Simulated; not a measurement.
**Bi2Te3 (quintuple layer): band gap by G0W0 on PBE**

How far does one-shot GW move the PBE gap of Bi2Te3 (quintuple layer)?

Main program and level: unnamed code; PBE, then G0W0 on it, plane waves, PAW.

Report form: the programs' logs are mostly left out.

### 1. Starting point

The cell holds 5 atoms: 3 Te and 2 Bi. Cell: a = 4.426 Å, b = 4.426 Å, c = 38.300 Å, α = 90.0°, β = 90.0°, γ = 120.0°. Vacuum lies along c.

The structure was relaxed with PBE. The runs that relaxed it are not among those shown. Spin-orbit coupling is left out unless a step names it. The Coulomb interaction is cut off across the vacuum.

### 2. The PBE band structure

The cheap functional maps the bands first; the places of the edges decide which points the dearer methods must see.

This step: DFT, PBE, plane waves, PAW; PAW set soft_1.

The input, input.yaml:

```yaml
crystal:
  lattice:
    - [4.4255494105, 0.0, 0.0]
    - [-2.2127747053, 3.8326382152, 0.0]
    - [0.0, 0.0, 38.3]
  atoms:
    - { symbol: Te, position: [0.0, 0.0, 0.5] }
    - { symbol: Bi, position: [0.3333333333, 0.6666666667, 0.5538264211] }
    - { symbol: Bi, position: [0.6666666667, 0.3333333333, 0.4461735789] }
    - { symbol: Te, position: [0.6666666667, 0.3333333333, 0.5988334388] }
    - { symbol: Te, position: [0.3333333333, 0.6666666667, 0.4011665612] }
  periodic: [true, true, false]
kpoints:
  mp_grid: { grid: [6, 6, 1] }
  band_path:
    path:
      - [0, 0, 0]
      - [0.5, 0, 0]
      - [0.3333333333333, 0.3333333333333, 0]
      - [0, 0, 0]
    npoints: 10
hamiltonian:
  xc: pbe
  pseudopotentials: { kind: paw, paw: { folder: soft_1 } }
scf:
  occupations: { method: fermi_dirac, width: 0.02 }
  n_extra_bands: 5
output:
  eigenvalues: true
  write_density: true
  write_potential: true
  elf: true
  volumetric_format: npy
```

Started as:

```console
$ dft run input.yaml --threads 4 --pin off --max-ram 17510MiB --backend cpu --events-out ev --progress --plain --runs-dir out
```

Elapsed: 11 s, on 4 threads of Arm Neoverse V1, shared host; peak memory 1.1 GiB; 42 s of CPU time.

Numbers from this step:

```
filled bands                    : 39
gap                             : 0.9523 eV
valence top at                  : k = (0.100, 0.100, 0.000)
conduction bottom at            : Γ
least direct gap                : 1.233 eV
cell height                     : 38.3 Å
thickness between outer atoms   : 7.571 Å
ionisation potential (top face) : 5.438 eV
electron affinity (top face)    : 4.486 eV
```

The gap is indirect, with the least direct gap 0.28 eV higher.

The electronic bands at the labelled points (eV, zero at the top of the highest nominally filled band):

```tsv
point	band 36	band 37	band 38	band 39	band 40	band 41	band 42	band 43
Γ	-0.75	-0.48	-0.28	-0.28	0.95	1.59	1.59	2.33
halfway	-1.18	-0.83	-0.29	-0.11	1.49	2.13	2.36	3.00
M	-1.68	-0.96	-0.60	-0.48	1.52	2.27	2.31	3.28
halfway	-1.99	-0.85	-0.56	-0.34	1.98	2.21	2.46	3.56
K	-2.16	-1.03	-0.38	-0.38	1.99	2.57	2.57	3.85
halfway	-1.37	-0.58	-0.29	-0.17	1.74	2.24	2.27	2.95
Γ	-0.75	-0.48	-0.28	-0.28	0.95	1.59	1.59	2.33
```

Valence density in the ca plane at fractional y = 0.333, with atoms of Bi and Te within 0.2 Å of it. It is the smooth field of the valence electrons, not physical close to the nuclei.

Ten steps, logarithmic in the rise over the least value, from '0' (0 e/Å³) to '9' (14 e/Å³), each cell a mean:
```
00000000000000000001111222211111100111222221
00000000000000000000112455321100000011234432
00000000000000000000124677631000000012368863
00000000000000000000125788741000000012479974
00000000000000000000124788631000000012379973
00000000000000000000113566521000000012356643
00000000000000000001112333211110000011233321
00000000000000000011111111111111111111112111
00000000000000000111211110011121111111111000
00000000000000000112211100011222211221100000
00000000000000000112211100011222111111110000
00000000000000000011111111111111111111111110
```
Columns run along c (16.0 Å, from fractional 0.21 to 0.63 of the cell), rows up along a (4.4 Å). Atoms in or near the plane, at fractional coordinates: Bi at (0.45, 0.67), Te at (0.60, 0.67).

ELF in the ca plane at fractional y = 0.333, with atoms of Bi and Te within 0.2 Å of it. It is the smooth field of the valence electrons, not physical close to the nuclei.

Ten even steps from '0' (0.00) to '9' (0.73), each cell a mean:
```
00000000000000013456654445433555321235788899
00000000000000000123334555543222110147865679
00000000000000000001235423554110000257631258
00000000000000000001245222464200000257520037
00000000000000000001245322464100000257520138
00000000000000000112235544553211100147753469
00000000000000012344444555543344211236877789
00000000000000124677765443334677532234678888
00000000000001246888876421247888643443344433
00000000000001357998886411258998744443321100
00000000000001257998886421247888744443322211
00000000000000135788875432236787633333456765
```
Columns run along c (16.0 Å, from fractional 0.21 to 0.63 of the cell), rows up along a (4.4 Å). Atoms in or near the plane, at fractional coordinates: Bi at (0.45, 0.67), Te at (0.60, 0.67).

### 3. G0W0 on the 6×6×1 mesh

Now the one-shot GW correction: screening in the RPA, then the self-energy of the levels asked for. This step takes PAW set soft_1 files.

This step: G0W0 on PBE, plane waves, PAW; PAW set soft_1.

input.yaml, the sections that differ from step 2:

```yaml
kpoints:
  mp_grid: { grid: [6, 6, 1] }
scf:
  occupations: { method: fixed }
  convergence: { dr2_threshold: 1.0e-10 }
gw:
  n_empty_bands: 773
  ecut_chi: 65.0
  qp_bands: [v2, c2]
  qp_kpoints: band_edges
  screening: { model: contour_deformation }
# crystal, hamiltonian: as in step 2
# output: removed
```

Wall time 16 min (4 threads); peak memory 7.9 GiB.

Numbers from this step:

- bands summed: 812
- plane waves in the screening matrix: 741
- q-points in the mesh: 36
- G0W0 gap on the mesh: 1.414 eV
- k of the valence top: 0, 0.1667, 0
- k of the conduction bottom: 0, 0, 0
- starting gap on the mesh: 0.9921 eV
- Z at the valence top: 0.7074
- Z at the conduction bottom: 0.7387
- least direct G0W0 gap on the computed points: 1.709 eV

The gap on the mesh goes from 0.99 eV to 1.41 eV, a correction of +0.42 eV. Between the two edge states, bare exchange in place of the xc potential would open the gap by 4.30 eV, and correlation takes back 3.88 eV. The start differs from the 0.95 eV found before because this mesh misses an edge.

Limits: finite bands, cutoff and mesh; coarse mesh for a sheet; no spin-orbit coupling. v1 is the top filled band, c1 the lowest empty one. Levels before and after the correction, in eV, zero at the valence-band top of each column:

```tsv
	conduction bottom	valence top
Kohn-Sham	0.99	0.00
G0W0	1.41	0.00
```

```tsv
	level	occupation	energy (eV)
Kohn-Sham	Γ v2-v1	2	-0.241
Kohn-Sham	Γ c1	0	0.992
Kohn-Sham	Γ c2	0	1.625
Kohn-Sham	(0 0.167 0) v2	2	-0.185
Kohn-Sham	(0 0.167 0) v1	2	0.000
Kohn-Sham	(0 0.167 0) c1	0	1.457
Kohn-Sham	(0 0.167 0) c2	0	1.965
G0W0	Γ v2-v1	2	-0.294
G0W0	Γ c1	0	1.414
G0W0	Γ c2	0	2.037
G0W0	(0 0.167 0) v2	2	-0.229
G0W0	(0 0.167 0) v1	2	0.000
G0W0	(0 0.167 0) c1	0	1.882
G0W0	(0 0.167 0) c2	0	2.401
```

How the two edges are built up, in eV (the quasiparticle level is the starting level plus Σx plus Σc less Vxc):

```tsv
run	edge	start	Σx	Σc	Vxc	Z	QP
G0W0	valence top	-5.48	-15.00	0.99	-13.80	0.71	-5.69
G0W0	conduction bottom	-4.49	-9.50	-2.89	-12.60	0.74	-4.28
```

The mesh misses an edge: the PBE gap is 0.99 eV on it and 0.95 eV over path and its own mesh together. Taking the shift of +0.42 eV as rigid gives 1.37 eV for the zone.

### 4. What spin-orbit coupling does to the gap

The many-body steps leave out spin-orbit coupling, so its effect is taken from a two-component run, with twice the bands.

This step: DFT, PBE with spin-orbit coupling, plane waves, PAW; PAW set soft_1.

Edit input.yaml of step 3 so:

```diff
@@ -14,13 +14,19 @@
   mp_grid: { grid: [6, 6, 1] }
+  band_path:
+    path:
+      - [0, 0, 0]
+      - [0.5, 0, 0]
+      - [0.3333333333333, 0.3333333333333, 0]
+      - [0, 0, 0]
+    npoints: 10
 hamiltonian:
   xc: pbe
-  pseudopotentials: { kind: paw, paw: { folder: soft_1 } }
+  pseudopotentials: { kind: paw_fr, paw: { folder: soft_1 } }
 scf:
-  occupations: { method: fixed }
-  convergence: { dr2_threshold: 1.0e-10 }
-gw:
-  n_empty_bands: 773
-  ecut_chi: 65.0
-  qp_bands: [v2, c2]
-  qp_kpoints: band_edges
-  screening: { model: contour_deformation }
+  occupations: { method: fermi_dirac, width: 0.02 }
+  n_extra_bands: 10
+magnetization:
+  noncollinear: true
+  spin_orbit: true
+output:
+  eigenvalues: true
```

The job ended after 2.2 min (4 threads; peak memory 3.5 GiB).

Numbers from this step:

```yaml
filled_bands: 78
gap: 0.1977 eV
valence_top_at: k = (0.200, 0.000, 0.000)
conduction_bottom_at: Γ
least_direct_gap: 0.3015 eV
cell_height: 38.3 Å
thickness_between_outer_atoms: 7.571 Å
ionisation_potential_top_face: 5.282 eV
electron_affinity_top_face: 5.085 eV
```

The gap by band count is 0.20 eV. The coupling has all but closed it or inverted the bands, so the difference from PBE may be no measure of the shift.

With spin-orbit coupling the PBE gap goes from 0.952 eV to 0.198 eV, a change of −0.755 eV, read at the same corners and edge points and on the mesh. With a gap this narrow beside heavy atoms the coupling is no small change and can invert the bands, so the change can't simply be added to the G0W0 gap.

### 5. Outcome

| Item | Value |
| --- | --- |
| PBE gap | 0.95 eV, indirect |
| G0W0 gap on the mesh | 1.41 eV, from k = (0.000, 0.167, 0.000) to k = Γ |
| G0W0 gap over the zone (rigid shift) | 1.37 eV |
| GW settings | 6×6×1 mesh, 773 empty bands, screening to 65 eV, PAW set soft_1 files |
| known limits | not at the basis limit; coarse mesh for a sheet; no spin-orbit coupling |

In words: G0W0 changes the gap by +0.42 eV, from 0.99 eV to 1.41 eV on the mesh: the valence edge shifts by −0.21 eV and the conduction edge by +0.21 eV on the run's own scale; in a sheet such absolute shifts are far from their band limit. Z is 0.71 and 0.74 at the edges, as usual for well-defined quasiparticles. The GW step took 16 min, about 87 times the 11 s of the PBE step. The run is at finite bands, cutoff and mesh; with a second rung (398 bands and 39 eV gave 1.35 eV, 812 bands and 65 eV 1.41 eV), a line in one over the bands estimates the limit at 1.48 eV on this mesh. Where an edge is built on 6p states of lead, bismuth or thallium, scalar-relativistic gaps usually stand too wide, by a few tenths to over one eV. The mesh in the plane is coarse for a sheet; gap and any exciton binding can still move on denser ones. The many-body steps are scalar-relativistic: spin-orbit coupling is not in them.

[Paths, hosts, dates, memory and timing lines, banners, echoed tables and standing remarks are left out of the program output.]

[Logs are printed without paths, hosts, clocks, repeated set-up lines and the standing remarks that a program may print on its own settings, such as how far it seeks lower states.]

[Runs of the session that timed out or met a known fault of the program may be left out.]

[Cells called generated may have been cut or substituted from an entry of the Crystallography Open Database or the Materials Project.]

[Hosts, paths, dates, database ids (printed as entryN), source tags and the programs' standing remarks are cut or masked in the printed files.]
